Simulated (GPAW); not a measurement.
Entries from a set of simulations; values are calculated unless marked as measured.

```
Screening of a field by a 4-layer slab of Ti(0001)
1.0
     2.95000    0.00000    0.00000
     1.47500    2.55477    0.00000
     0.00000    0.00000   21.02690
Ti
4
Direct
  0.66667 0.66667 0.33291
  0.00000 0.00000 0.44430
  0.66667 0.66667 0.55977
  0.00000 0.00000 0.66348
# method: GPAW, PAW setups; slab in vacuum (and 1 further level or step)
# program: GPAW 26.7.0
# settings of one run: mode pw, cutoff 400 eV, PBE, k mesh (12, 12), fermi-dirac smearing, smearing width 0.1 eV, nbands 140, dipole on, probe 4.8 Å
# cost: 10 runs, 28 min in all on 1 thread of Intel Xeon Platinum 8488C (Sapphire Rapids), shared host (the runs of this entry)
# notes: The runs had no spin polarisation, so a magnetic state, which thin layers of d-metal atoms can have, wasn’t tested. The slab is only 7.0 Å thick between its outer nuclei, so the values belong to this film more than to the surface of the bulk metal. The in-plane lattice was kept as typed, which isn’t the functional’s own and leaves some strain; spin-orbit coupling and temperature are left out.
# work function, upper and lower face: 4.379 and 4.425 eV
# dipole along the normal: 0.00198 e Å
# induced dipole per field: 0.480 e Å per V/Å
# out-of-plane polarisability per area, α/(ε0 A): 11.5 Å
```

[Logs are printed without paths, hosts, clocks, repeated set-up lines and the standing remarks that a program may print on its own settings, such as how far it seeks lower states.]

[Hosts, paths, dates, database ids (printed as entryN), source tags and the programs' standing remarks are cut or masked in the printed files.]
